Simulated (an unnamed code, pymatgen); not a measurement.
# CdCu2S2: calculated diffraction lines

Space group P-3m1 (no. 164), a = 3.7996 Å, c = 6.4678 Å.

```
site  atom    x    y       z
  1a    Cd    0    0       0
  2d    Cu  1/3  2/3  0.3949
  2d     S  1/3  2/3  0.7515
```

The structure is made up (other elements in a known structure type) and was relaxed with DFT (PBEsol) in that symmetry; it need not be stable.

Give the powder pattern for Fe Kα (mean) X-rays, λ = 1.93735 Å, 2θ from 0° to 90° (lines of intensity 1 or more; no thermal factor).

```tsv
2θ (°)	d (Å)	I	hkl
34.860	3.2339	4.9	002
38.573	2.9328	100.0	101
49.667	2.3065	52.2	102
53.398	2.1559	6.5	003
61.312	1.8998	45.4	110
64.981	1.8033	26.5	013
72.507	1.6381	4.2	112
74.820	1.5945	14.7	201
82.688	1.4664	12.0	022
83.748	1.4512	9.1	104
85.625	1.4254	10.4	113
```

The strongest lines are 101 at 38.57°, 102 at 49.67° and 110 at 61.31°. These are simulated lines (pymatgen; kinematic powder X-ray diffraction, neutral independent atoms without anomalous dispersion, Lorentz-polarisation factor of an unpolarised beam without monochromator). In this Laue class inequivalent planes fall at the same angle; a line is named by one strong member, which may differ between radiations.

Measured cost of the runs behind these results (CdCu2S2), all on 4 threads of Arm Neoverse V2, shared host:

| program | run | level | atoms | k-mesh | cutoff | wall time |
| --- | --- | --- | --- | --- | --- | --- |
| pymatgen | X-ray powder pattern | – | – | – | – | 1.3 s |
| unnamed code | cell relaxation | PBEsol, spin-polarised | 5 | 8×8×4 | 420 eV | 24 s |

[Logs are printed without paths, hosts, clocks, repeated set-up lines and the standing remarks that a program may print on its own settings, such as how far it seeks lower states.]

[A formula made up here can match a known compound.]
